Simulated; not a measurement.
## Structural relaxation of random alloy of the monolayer 2H MoS2-MoSe2 line, x = 0.38 (75 atoms)

Wanted: the relaxed structure of random alloy of the monolayer 2H MoS2-MoSe2 line, x = 0.38 (75 atoms) and its electronic structure.

Method: Kohn-Sham DFT, PBE, PAW (set soft_2, large core), plane waves.

### 1. Starting point

The cell holds 75 atoms: 25 Mo, 19 Se and 31 S. Cell: a = 16.163 Å, b = 16.163 Å, c = 18.500 Å, α = 90.0°, β = 90.0°, γ = 120.0°. It derives from MoS2 (monolayer 2H MoS2-MoSe2) and MoSe2, repeated 5×5×1. Monolayer 2H MoS2-MoSe2: 75 atoms, 19 of 50 S sites given to Se at random, cell and internal coordinates interpolated linearly between the end members (Vegard's rule); not relaxed, displaced by a Gaussian of 0.02 Å. Lattice constants are starting values near those of PBE. Vacuum lies along c.

Limits known from the start: The host structure and its lattice constant were typed by rule, without a check against the phase diagram. Only the Γ point is sampled in the main run, in a cell whose shortest periodic width is 14 Å.

### 2. Single point at the start

A single point comes first, to see the forces before anything moves.

The input, input.yaml:

```yaml
crystal:
  lattice:
    - [16.1625, 0.0, 0.0]
    - [-8.08125, 13.99714, 0.0]
    - [0.0, 0.0, 18.5]
  atoms:
    - { symbol: Mo, position: [0.00157, 0.99913, 0.49943] }
    - { symbol: Se, position: [0.13262, 0.0679, 0.58423] }
    - { symbol: Se, position: [0.13495, 0.06558, 0.41362] }
    - { symbol: Mo, position: [0.00074, 0.20209, 0.49777] }
    - { symbol: Se, position: [0.13266, 0.26612, 0.58795] }
    - { symbol: Se, position: [0.13185, 0.26642, 0.41233] }
    - { symbol: Mo, position: [0.00047, 0.40083, 0.49881] }
    - { symbol: S, position: [0.13539, 0.46795, 0.58727] }
    - { symbol: S, position: [0.13396, 0.46569, 0.41314] }
    - { symbol: Mo, position: [0.99865, 0.59962, 0.50057] }
    - { symbol: Se, position: [0.13219, 0.6661, 0.58598] }
    - { symbol: S, position: [0.13181, 0.66571, 0.41326] }
    - { symbol: Mo, position: [0.99878, 0.80033, 0.50179] }
    - { symbol: S, position: [0.13411, 0.86639, 0.58576] }
    - { symbol: S, position: [0.13362, 0.86908, 0.41333] }
    - { symbol: Mo, position: [0.19935, 0.00027, 0.50227] }
    - { symbol: S, position: [0.33392, 0.06755, 0.58705] }
    - { symbol: S, position: [0.33208, 0.06503, 0.4129] }
    - { symbol: Mo, position: [0.20016, 0.20084, 0.50091] }
    - { symbol: Se, position: [0.33469, 0.26707, 0.58768] }
    - { symbol: S, position: [0.33329, 0.26846, 0.41383] }
    - { symbol: Mo, position: [0.19998, 0.4007, 0.49992] }
    - { symbol: Se, position: [0.33582, 0.46884, 0.58909] }
    - { symbol: Se, position: [0.33057, 0.4646, 0.41273] }
    - { symbol: Mo, position: [0.20082, 0.60125, 0.50034] }
    - { symbol: Se, position: [0.33061, 0.66623, 0.58762] }
    - { symbol: S, position: [0.33416, 0.66776, 0.41304] }
    - { symbol: Mo, position: [0.19988, 0.80027, 0.50044] }
    - { symbol: Se, position: [0.33366, 0.86684, 0.586] }
    - { symbol: S, position: [0.33389, 0.86684, 0.4145] }
    - { symbol: Mo, position: [0.40162, 0.00026, 0.49959] }
    - { symbol: S, position: [0.53285, 0.06727, 0.58681] }
    - { symbol: Se, position: [0.53294, 0.06673, 0.41261] }
    - { symbol: Mo, position: [0.40054, 0.19936, 0.50132] }
    - { symbol: S, position: [0.53426, 0.26751, 0.58554] }
    - { symbol: Se, position: [0.53407, 0.26772, 0.41225] }
    - { symbol: Mo, position: [0.39969, 0.40005, 0.49852] }
    - { symbol: Se, position: [0.53433, 0.46788, 0.58579] }
    - { symbol: Se, position: [0.53283, 0.46479, 0.41324] }
    - { symbol: Mo, position: [0.3988, 0.6016, 0.50044] }
    - { symbol: S, position: [0.53275, 0.66556, 0.5881] }
    - { symbol: S, position: [0.53444, 0.66401, 0.41461] }
    - { symbol: Mo, position: [0.40226, 0.80048, 0.4987] }
    - { symbol: S, position: [0.53427, 0.86641, 0.58607] }
    - { symbol: S, position: [0.5322, 0.86745, 0.41413] }
    - { symbol: Mo, position: [0.5996, 0.00074, 0.49876] }
    - { symbol: Se, position: [0.73436, 0.06673, 0.58652] }
    - { symbol: S, position: [0.73383, 0.06791, 0.41409] }
    - { symbol: Mo, position: [0.60075, 0.2002, 0.50008] }
    - { symbol: S, position: [0.73426, 0.267, 0.58746] }
    - { symbol: Se, position: [0.73121, 0.26319, 0.4144] }
    - { symbol: Mo, position: [0.60302, 0.40063, 0.49989] }
    - { symbol: S, position: [0.73308, 0.4665, 0.58674] }
    - { symbol: S, position: [0.73158, 0.46593, 0.4122] }
    - { symbol: Mo, position: [0.6001, 0.59958, 0.50054] }
    - { symbol: S, position: [0.73382, 0.66808, 0.58695] }
    - { symbol: S, position: [0.73469, 0.66396, 0.41258] }
    - { symbol: Mo, position: [0.60292, 0.80361, 0.49973] }
    - { symbol: Se, position: [0.73323, 0.86634, 0.58816] }
    - { symbol: S, position: [0.73346, 0.86764, 0.41293] }
    - { symbol: Mo, position: [0.79865, 0.00045, 0.50054] }
    - { symbol: Se, position: [0.93485, 0.06651, 0.58606] }
    - { symbol: S, position: [0.9342, 0.06701, 0.41358] }
    - { symbol: Mo, position: [0.80074, 0.20166, 0.5004] }
    - { symbol: S, position: [0.93648, 0.26825, 0.58744] }
    - { symbol: S, position: [0.93175, 0.26753, 0.41373] }
    - { symbol: Mo, position: [0.80175, 0.40149, 0.49957] }
    - { symbol: Se, position: [0.93395, 0.46586, 0.58884] }
    - { symbol: S, position: [0.93043, 0.46415, 0.41149] }
    - { symbol: Mo, position: [0.7981, 0.5984, 0.50211] }
    - { symbol: S, position: [0.93197, 0.66475, 0.58793] }
    - { symbol: S, position: [0.93172, 0.6649, 0.41422] }
    - { symbol: Mo, position: [0.80046, 0.79938, 0.50152] }
    - { symbol: S, position: [0.93465, 0.86898, 0.58727] }
    - { symbol: S, position: [0.93534, 0.86682, 0.41196] }
kpoints:
  mp_grid: { grid: [1, 1, 1] }
hamiltonian:
  xc: pbe
  pseudopotentials: { kind: paw, core: large }
scf:
  occupations: { method: fermi_dirac, width: 0.025 }
output:
  forces: true
```

Run with:

```sh
dft run input.yaml --threads 9 --pin off --max-ram 76800MiB --backend cuda --events-out ev --progress --plain --runs-dir out
```

Numbers of over 12 decimals in the logs are rounded to 6 here.

Log:

```text
Engine: dft, x86_64-unknown-linux-gnu
Pseudopotentials: kind: paw
Pseudopotential: Mo, paw, valence charge 14, recommended cutoff 420 eV (normal), Mo.paw
Pseudopotential: Se, paw, valence charge 6, recommended cutoff 420 eV (normal), Se.paw#standard-large-core
Pseudopotential: S, paw, valence charge 6, recommended cutoff 420 eV (normal), S.paw
[... 5 lines on functional and potentials left out ...]
device memory: the entry about to start is reckoned to put 7.0 GiB on a device that reports 70.0 GiB free
GPU FFT provider: cuFFT
GPU libraries: cuBLAS 13.8.2, cuFFT 12.4.0, cuSOLVER 12.3.4
Crystal: 75 atoms, lattice volume = 4185.232 Å³
Basis set: ecut = 420 eV, 81805 PW (Γ), exchange–correlation on 240×240×250 points (8 copies of the dense FFT grid, shifted against one another)
Bands: 400, of which v1, the nominal top of the filled ones, is band 325 counted from 1 (324 counted from 0)
Symmetry: 1 space group operations
Space group: P1 (ITA 1), of the structure as read, at distance tolerance 1.6e-4 Å
k-points: 1
[... 7 lines on functional and potentials left out ...]
Initial density: superposition of atomic densities (neutral atoms: chi_scale 0, normalization atom)
Initial wavefunctions: pseudopotential atomic-orbital guess
GPU buffer pool allocated for 1800000 grid points (all kernels)
GPU transforms: local potential and band sums: pruned to the plane-wave sphere, on 120×120×125
Functional: x = pbe(κ = 0.804, μ = 0.219515), c = pbe(β = 0.066725)
SCF iter   1: F=—  HF=-200941.095425 eV  |F-HF|=—  |Δ(HF+E_count)|=         —  Δρ=4.79e-2  dr2=1.50e2  ethr=3.10e-3  ⟨swp⟩=8.0  Hψ=2005  notcnv=0
preconditioner: auto → Resta (q_TF=auto, 2.000 Å⁻¹)  ε∞=3.2  [insulator: Δε(μ)=1.846 eV  Ē_g=8.278 eV  σ=0.025 eV  W_gap=1.00  n_scr=562 (ndim 8)  ℏωp=12.2 eV  f_vac=0.619  D(μ)=0.00/eV (n_scr^D=0)  ε∞_Penn≈3.2  vacuum switching on, ρ_ref=5.0e-3 e/Å³]
SCF iter   2: F=—  HF=-200924.099638 eV  |F-HF|=—  |Δ(HF+E_count)|=    1.70e1  Δρ=3.10e-2  dr2=1.28e2  ethr=3.10e-3  ⟨swp⟩=4.0  Hψ=939  notcnv=0  defer=64
SCF iter   3: F=—  HF=-200909.722229 eV  |F-HF|=—  |Δ(HF+E_count)|=    1.44e1  Δρ=1.30e-2  dr2=7.89e0  ethr=3.10e-3  ⟨swp⟩=4.0  Hψ=727  notcnv=0  defer=28
automatic band count: iteration 3 solves 377 bands in place of 400: the levels show a gap, and the empty bands left out lie too high to hold charge; the band table lists the bands solved (type scf.n_extra_bands for more)
SCF iter   4: F=—  HF=-200909.491178 eV  |F-HF|=—  |Δ(HF+E_count)|=   2.31e-1  Δρ=1.07e-2  dr2=1.69e1  ethr=1.21e-3  ⟨swp⟩=5.0  Hψ=1235  notcnv=0  defer=45
SCF iter   5: F=—  HF=-200908.084403 eV  |F-HF|=—  |Δ(HF+E_count)|=    1.41e0  Δρ=3.13e-3  dr2=5.56e-1  ethr=1.21e-3  ⟨swp⟩=4.0  Hψ=983  notcnv=0  defer=28
SCF iter   6: F=—  HF=-200908.046572 eV  |F-HF|=—  |Δ(HF+E_count)|=   3.78e-2  Δρ=1.93e-3  dr2=4.88e-1  ethr=8.55e-5  ⟨swp⟩=5.0  Hψ=784  notcnv=0  defer=28
SCF iter   7: F=—  HF=-200908.013832 eV  |F-HF|=—  |Δ(HF+E_count)|=   3.27e-2  Δρ=1.17e-3  dr2=1.33e-1  ethr=7.51e-5  ⟨swp⟩=4.0  Hψ=499  notcnv=0  defer=28
SCF iter   8: F=—  HF=-200908.000301 eV  |F-HF|=—  |Δ(HF+E_count)|=   1.35e-2  Δρ=2.84e-4  dr2=7.34e-3  ethr=2.04e-5  ⟨swp⟩=2.0  Hψ=532  notcnv=0  defer=28
SCF iter   9: F=—  HF=-200907.999545 eV  |F-HF|=—  |Δ(HF+E_count)|=   7.56e-4  Δρ=2.80e-4  dr2=7.70e-3  ethr=1.13e-6  ⟨swp⟩=2.0  Hψ=646  notcnv=0  defer=28
SCF iter  10: F=—  HF=-200907.999824 eV  |F-HF|=—  |Δ(HF+E_count)|=   2.79e-4  Δρ=1.34e-4  dr2=2.32e-3  ethr=1.13e-6  ⟨swp⟩=3.0  Hψ=569  notcnv=0  defer=28
SCF iter  11: F=—  HF=-200908.000192 eV  |F-HF|=—  |Δ(HF+E_count)|=   3.68e-4  Δρ=7.42e-5  dr2=5.27e-4  ethr=3.56e-7  ⟨swp⟩=3.0  Hψ=619  notcnv=0  defer=28
SCF iter  12: F=—  HF=-200907.998873 eV  |F-HF|=—  |Δ(HF+E_count)|=   1.32e-3  Δρ=2.20e-5  dr2=2.76e-5  ethr=8.11e-8  ⟨swp⟩=2.0  Hψ=521  notcnv=0  defer=28
SCF iter  13: F=—  HF=-200907.996088 eV  |F-HF|=—  |Δ(HF+E_count)|=   2.79e-3  Δρ=1.11e-5  dr2=6.33e-6  ethr=4.25e-9  ⟨swp⟩=2.0  Hψ=563  notcnv=0  defer=28
SCF iter  14: F=—  HF=-200907.996090 eV  |F-HF|=—  |Δ(HF+E_count)|=   1.87e-6  Δρ=8.81e-6  dr2=7.89e-6  ethr=9.74e-10  ⟨swp⟩=2.0  Hψ=574  notcnv=0  defer=28
SCF iter  15: F=—  HF=-200907.996090 eV  |F-HF|=—  |Δ(HF+E_count)|=   1.19e-7  Δρ=4.68e-6  dr2=1.16e-6  ethr=9.74e-10  ⟨swp⟩=2.0  Hψ=532  notcnv=0  defer=28
SCF iter  16: F=—  HF=-200907.996090 eV  |F-HF|=—  |Δ(HF+E_count)|=   1.69e-7  Δρ=2.47e-6  dr2=6.09e-7  ethr=1.78e-10  ⟨swp⟩=3.0  Hψ=616  notcnv=0  defer=28
SCF iter  17: F=—  HF=-200907.996090 eV  |F-HF|=—  |Δ(HF+E_count)|=   4.71e-9  Δρ=2.19e-6  dr2=5.32e-7  ethr=9.38e-11  ⟨swp⟩=2.0  Hψ=574  notcnv=0  defer=28
SCF iter  18: F=-200907.996090 eV  HF=-200907.996090 eV  |F-HF|=1.64e-8  |Δ(HF+E_count)|=   3.40e-8  Δρ=6.64e-7  dr2=3.13e-8  ethr=1.54e-11  ⟨swp⟩=3.0  Hψ=1372  notcnv=0
SCF 1 converged in 18 iterations: F = -200907.996090 eV  dr2 = 3.13e-8
  greatest PAW one-centre occupation: 0.998 electrons in one spin orbital (limit 2), on the Mo atom at site 36 (counted from 0), in its partial waves of l = 0
SCF converged after 18 iterations
Free energy (F): -200907.996090 eV
Harris-Foulkes:  -200907.996090 eV  (|F-HF|=1.64e-8)
Internal energy: -200907.996090 eV  (E = F + TS)
E sigma→0 (E₀):  -200907.996090 eV
Fermi energy:    0.476623 eV
--- Per-component energies (eV) ---
  E_band       = -10747.230527
  E_kinetic    = 16260.673805
  E_local      = -344599.362099  (includes V_loc(G=0)·N_el)
  E_nonlocal   = 5468.763299
  E_hartree    = 163014.205082
  E_xc         = -11223.933645
  E_vxc        = -9998.075083  (∫ρ·V_xc dr)
  E_paw        = -140523.081183  (= ΣΔE_a)
  E_vpaw       = -3907.621167  (= ΣTr[D̂ρ^β])
  E_aug_tail   = 0.001208  (compensation charges beyond the density's cutoff)
  E_ewald      = 110694.737442
  E_smearing   = -0.000000  (= −TS)
  E_closure    = -0.000000  (closes the sum)
  Σ components = -200907.996090   (vs F -200907.996090, Δ=0.00e0)
--- Forces (eV/Å), atoms counted from 1 ---
  atom   1  Mo    -1.47800745    -1.30846435    -1.22622570
  atom   2  Se     0.15641523    -0.16545727     2.94622082
  atom   3  Se    -0.07997405     0.29795959    -1.72988309
  atom   4  Mo    -1.51108753    -0.45915259     0.29049430
  atom   5  Se    -0.24123499     0.25161799     1.25815121
  atom   6  Se     0.38292073     0.19510224    -1.62621600
  atom   7  Mo     0.64193204    -0.32551331    -0.24303057
  atom   8  S     -0.31900628    -0.05878794    -1.04058073
  atom   9  S     -0.25864397     0.32388175     0.84722464
  atom  10  Mo    -0.59167252    -0.05374730    -1.83062144
  atom  11  Se    -0.02251193     0.12198061     1.90178963
  atom  12  S      0.03944237     0.15054511     0.97322445
  atom  13  Mo     0.37667497    -0.26244227    -0.70728106
  atom  14  S     -0.26619538    -0.06127261    -0.33785393
[...]
atom  74  S      0.02832453    -0.34324268    -0.72396144
  atom  75  S     -0.22395477    -0.26899353     1.30651153
  max |Σ_I F_I| component: 2.36e-5 eV/Å
```

It took 3.6 s on 1 × NVIDIA H100 80GB HBM3 with 9 threads of AMD EPYC 7R13 (Zen 3), shared host; peak memory 1.8 GiB.

The column dr2 measures how far the density is from self-consistency, as an energy; F and HF (Harris–Foulkes) agree once it is small.

That memory is the host's; the program planned up to 7 GiB on the GPU.

The program notes that potentials were chosen by core size.

Read from the output:

```
free energy            : -200907.9961 eV
free energy per atom   : -2678.7733 eV/atom
SCF cycles             : 18
r.m.s. force component : 0.8333 eV/Å
longest force          : 2.955 eV/Å
Fermi energy           : 0.4766 eV
```

The r.m.s. force component of 0.83 eV/Å sets the starting point.

Length of the force by element:

```tsv
element	coordination	atoms	mean length of the force (eV/Å)	spread	least	most
Mo	all	25	1.58	0.633	0.738	2.71
S	all	31	0.932	0.263	0.434	1.38
Se	all	19	1.64	0.434	0.917	2.96
```

### 3. Relaxation

The atoms are relaxed in the fixed cell, aiming at the force tolerance of the input.

input.yaml, as its differences from that of step 2:

```diff
@@ -16 +16,4 @@
   forces: true
+relax:
+  f_tol: 0.04
+  max_steps: 150
```

Log:

```text
[...]
GPU FFT provider: cuFFT
GPU libraries: cuBLAS 13.8.2, cuFFT 12.4.0, cuSOLVER 12.3.4
Crystal: 75 atoms, lattice volume = 4185.232 Å³
Basis set: ecut = 420 eV, 81805 PW (Γ), exchange–correlation on 240×240×250 points (8 copies of the dense FFT grid, shifted against one another)
Bands: 400, of which v1, the nominal top of the filled ones, is band 325 counted from 1 (324 counted from 0)
Symmetry: 1 space group operations
[...]
k-points: 1
[...]
GPU buffer pool allocated for 1800000 grid points (all kernels)
[...]
SCF iter   1: F=—  HF=-200941.095392 eV  |F-HF|=—  |Δ(HF+E_count)|=         —  Δρ=4.79e-2  dr2=1.50e2  ethr=3.10e-3  ⟨swp⟩=8.0  Hψ=2005  notcnv=0
[...]
SCF iter  13: F=-200907.996086 eV  HF=-200907.996088 eV  |F-HF|=1.96e-6  |Δ(HF+E_count)|=   1.68e-6  Δρ=1.20e-5  dr2=8.25e-6  ethr=6.15e-9  ⟨swp⟩=4.0  Hψ=1173  notcnv=0
SCF 1 converged in 13 iterations: F = -200907.996086 eV  dr2 = 8.25e-6
[...]
relax step   1: F+E_penalty+E_count = -200907.99608627 eV  Δ(F+E_penalty+E_count) = +0.000e0 eV  max|allowed force component| = 2.946e0 eV/Å  Δτ_max = 0.0000 Å  (13 SCF iters, dr2 threshold 4.00e-5 eV, accepted)
[...]
relax step   2: F+E_penalty+E_count = -200910.74965519 eV  Δ(F+E_penalty+E_count) = -2.754e0 eV  max|allowed force component| = 9.414e-1 eV/Å  Δτ_max = 0.1922 Å  (9 SCF iters, dr2 threshold 1.00e-4 eV, accepted)
[...]
relax step   3: F+E_penalty+E_count = -200911.29394313 eV  Δ(F+E_penalty+E_count) = -5.443e-1 eV  max|allowed force component| = 6.490e-2 eV/Å  Δτ_max = 0.1173 Å  (8 SCF iters, dr2 threshold 5.54e-5 eV, accepted)
[...]
relax step   4: F+E_penalty+E_count = -200911.29563907 eV  Δ(F+E_penalty+E_count) = -1.696e-3 eV  max|allowed force component| = 2.661e-3 eV/Å  Δτ_max = 0.0058 Å  (9 SCF iters, accepted)
SCF converged after 9 iterations
Free energy (F): -200911.295639 eV
[...]
Internal energy: -200911.295639 eV  (E = F + TS)
E sigma→0 (E₀):  -200911.295639 eV
Fermi energy:    0.532416 eV
[...]
--- Forces (eV/Å), atoms counted from 1 ---
  atom   1  Mo     0.00067258     0.00045953    -0.00151513
  atom   2  Se     0.00001504     0.00109979    -0.00034165
  atom   3  Se    -0.00115380     0.00138808     0.00015328
  atom   4  Mo    -0.00116618    -0.00047061    -0.00014036
  atom   5  Se     0.00129958    -0.00020382    -0.00002891
  atom   6  Se     0.00040353     0.00002182     0.00015101
  atom   7  Mo     0.00091624    -0.00009163    -0.00081429
  atom   8  S     -0.00010356     0.00009456     0.00184883
  atom   9  S     -0.00050181     0.00022413    -0.00121908
  atom  10  Mo    -0.00059812    -0.00214763     0.00067928
  atom  11  Se    -0.00072966     0.00012202    -0.00056554
  atom  12  S      0.00103825    -0.00067681     0.00122757
  atom  13  Mo    -0.00054136    -0.00007367     0.00056835
  atom  14  S      0.00045855     0.00011316    -0.00056433
[...]
atom  74  S     -0.00041060    -0.00051609     0.00107230
  atom  75  S     -0.00185905    -0.00033935    -0.00056350
  max |Σ_I F_I| component: 1.52e-5 eV/Å
--- Relaxed structure (4 steps of the walk, 4 accepted, 0 SCFs on fresh bases) ---
  F+E_penalty+E_count = -200911.29563907 eV   max|allowed force component| = 2.661e-3 eV/Å
  atoms:
    - { symbol: Mo, position: [-0.00261119, 0.996691, 0.501014] }
    - { symbol: Se, position: [0.133900, 0.064433, 0.591272] }
    - { symbol: Se, position: [0.131841, 0.064478, 0.408707] }
    - { symbol: Mo, position: [-0.00283777, 0.199558, 0.500878] }
[...]
- { symbol: S, position: [0.932658, 0.865560, 0.416345] }
```

The job ended after 9.6 s (1 × NVIDIA H100 80GB HBM3 with 9 threads; peak memory 1.9 GiB; 24 s of CPU time).

That memory is the host's; the program planned up to 7 GiB on the GPU.

Step by step:

```tsv
step	energy less that of the first step (eV)	largest force component (eV/Å)
1	0.0000	2.9462
2	-2.7536	0.9414
3	-3.2979	0.0649
4	-3.2996	0.0027
```

The atoms that moved most (Å):

```tsv
atom	dx	dy	dz	length
Se51	0.054	0.068	-0.206	0.224
Se36	-0.016	-0.013	-0.182	0.183
Se33	0.022	-0.054	-0.168	0.178
S50	-0.043	0.000	-0.166	0.172
Se11	-0.013	0.011	0.162	0.163
Se62	-0.024	-0.004	0.155	0.157
S35	0.028	-0.019	-0.152	0.155
S32	0.005	0.023	-0.149	0.151
```

The relaxation changed the energy by -44.0 meV/atom, and atoms moved by 0.097 Å r.m.s., 0.22 Å at most.

### 4. Structure statistics after relaxation

Bonds before and after, by the cutoffs listed below:

```tsv
pair	bonds before	bonds after	mean before (Å)	mean after (Å)	spread before (Å)	spread after (Å)
S-Mo	93	93	2.462	2.413	0.025	0.005
Mo-Se	57	57	2.466	2.541	0.026	0.005
```

Normalised to the volume that the atoms fill. Pair distribution functions g(r), in bins of 0.2 Å:

```tsv
r (Å)	total	S-S	S-Mo	S-Se	Mo-Mo	Mo-Se	Se-Se
2.40	2.81	0.00	10.20	0.00	0.00	0.00	0.00
2.60	1.58	0.00	0.00	0.00	0.00	9.40	0.00
2.80	0.00	0.00	0.00	0.00	0.00	0.00	0.00
3.00	0.00	0.00	0.00	0.00	0.00	0.00	0.00
3.20	4.15	7.12	0.00	6.27	11.50	0.00	5.45
3.40	0.11	0.00	0.00	0.00	0.00	0.00	1.73
3.60	0.00	0.00	0.00	0.00	0.00	0.00	0.00
3.80	0.00	0.00	0.00	0.00	0.00	0.00	0.00
4.00	1.21	0.00	3.65	0.00	0.00	1.21	0.00
4.20	0.41	0.00	0.04	0.00	0.00	2.35	0.00
4.40	0.49	2.88	0.00	0.00	0.00	0.00	0.00
4.60	0.69	0.00	0.00	3.07	0.00	0.00	0.64
4.80	0.11	0.00	0.00	0.00	0.00	0.00	1.74
5.00	0.00	0.00	0.00	0.00	0.00	0.00	0.00
5.20	1.98	0.00	4.50	0.00	0.00	4.34	0.00
5.40	0.01	0.00	0.00	0.00	0.00	0.04	0.00
5.60	1.27	1.87	0.00	1.98	3.83	0.00	1.75
5.80	0.01	0.00	0.00	0.03	0.00	0.00	0.00
6.00	0.00	0.00	0.00	0.00	0.00	0.00	0.00
6.20	0.00	0.00	0.00	0.00	0.00	0.00	0.00
6.40	1.22	2.71	0.00	2.04	2.46	0.00	0.87
6.60	0.38	0.20	0.00	0.84	0.41	0.00	1.93
6.80	0.43	0.00	1.39	0.00	0.00	0.27	0.00
7.00	0.70	0.06	1.14	0.00	0.00	2.22	0.00
7.20	0.44	1.12	0.00	1.12	0.00	0.00	0.21
7.40	0.06	0.00	0.00	0.02	0.00	0.00	0.93
7.60	0.42	0.00	1.01	0.00	0.00	0.83	0.00
7.80	0.04	0.00	0.02	0.00	0.00	0.19	0.00
```

Bonds by pair of elements; cutoffs follow the first minimum of g(r), held within bounds set by covalent radii, and pairs that aren't listed don't count as bonded:

```tsv
pair A-B	cutoff (Å)	bonds	mean length (Å)	spread (Å)	shortest (Å)	B about A	A about B
S-Mo	3.03	93	2.41	0.005	2.40	3	3.72
Mo-Se	3.21	57	2.54	0.005	2.53	2.28	3
```

How many atoms have how many bonded neighbours:

```tsv
element	mean	3	6
Mo	6	0	25
S	3	31	0
Se	3	19	0
```

Bond angles, per cent of each kind in bins of 5°:

```tsv
angle (°)	S-Mo-Se	S-Mo-S	Mo-S-Mo	Mo-Se-Mo	Se-Mo-Se
75–80	0.0	7.6	0.0	54.4	20.0
80–85	56.6	54.5	93.5	45.6	45.5
85–90	0.0	0.0	6.5	0.0	0.0
90–95	0.0	0.0	0.0	0.0	0.0
95–100	0.0	0.0	0.0	0.0	0.0
100–105	0.0	0.0	0.0	0.0	0.0
105–110	0.0	0.0	0.0	0.0	0.0
110–115	0.0	0.0	0.0	0.0	0.0
115–120	0.0	0.0	0.0	0.0	0.0
120–125	0.0	0.0	0.0	0.0	0.0
125–130	0.0	0.0	0.0	0.0	0.0
130–135	9.1	20.7	0.0	0.0	1.8
135–140	34.3	17.2	0.0	0.0	32.7
```

Bond angles (no mean is given where the spread exceeds 20°):

```tsv
angle	count	mean (°)	spread (°)
S-Mo-Se	175	-	-
S-Mo-S	145	-	-
Mo-S-Mo	93	83.6	0.8
Mo-Se-Mo	57	79.8	0.8
Se-Mo-Se	55	-	-
```

By these cutoffs all Mo atoms have 6, all S atoms have 3 and all Se atoms have 3 bonded neighbours.

(Part 1 of 3 ends here.)

[Logs are printed without paths, hosts, clocks, repeated set-up lines and the standing remarks that a program may print on its own settings, such as how far it seeks lower states.]

[Hosts, paths, dates, database ids (printed as entryN), source tags and the programs' standing remarks are cut or masked in the printed files.]
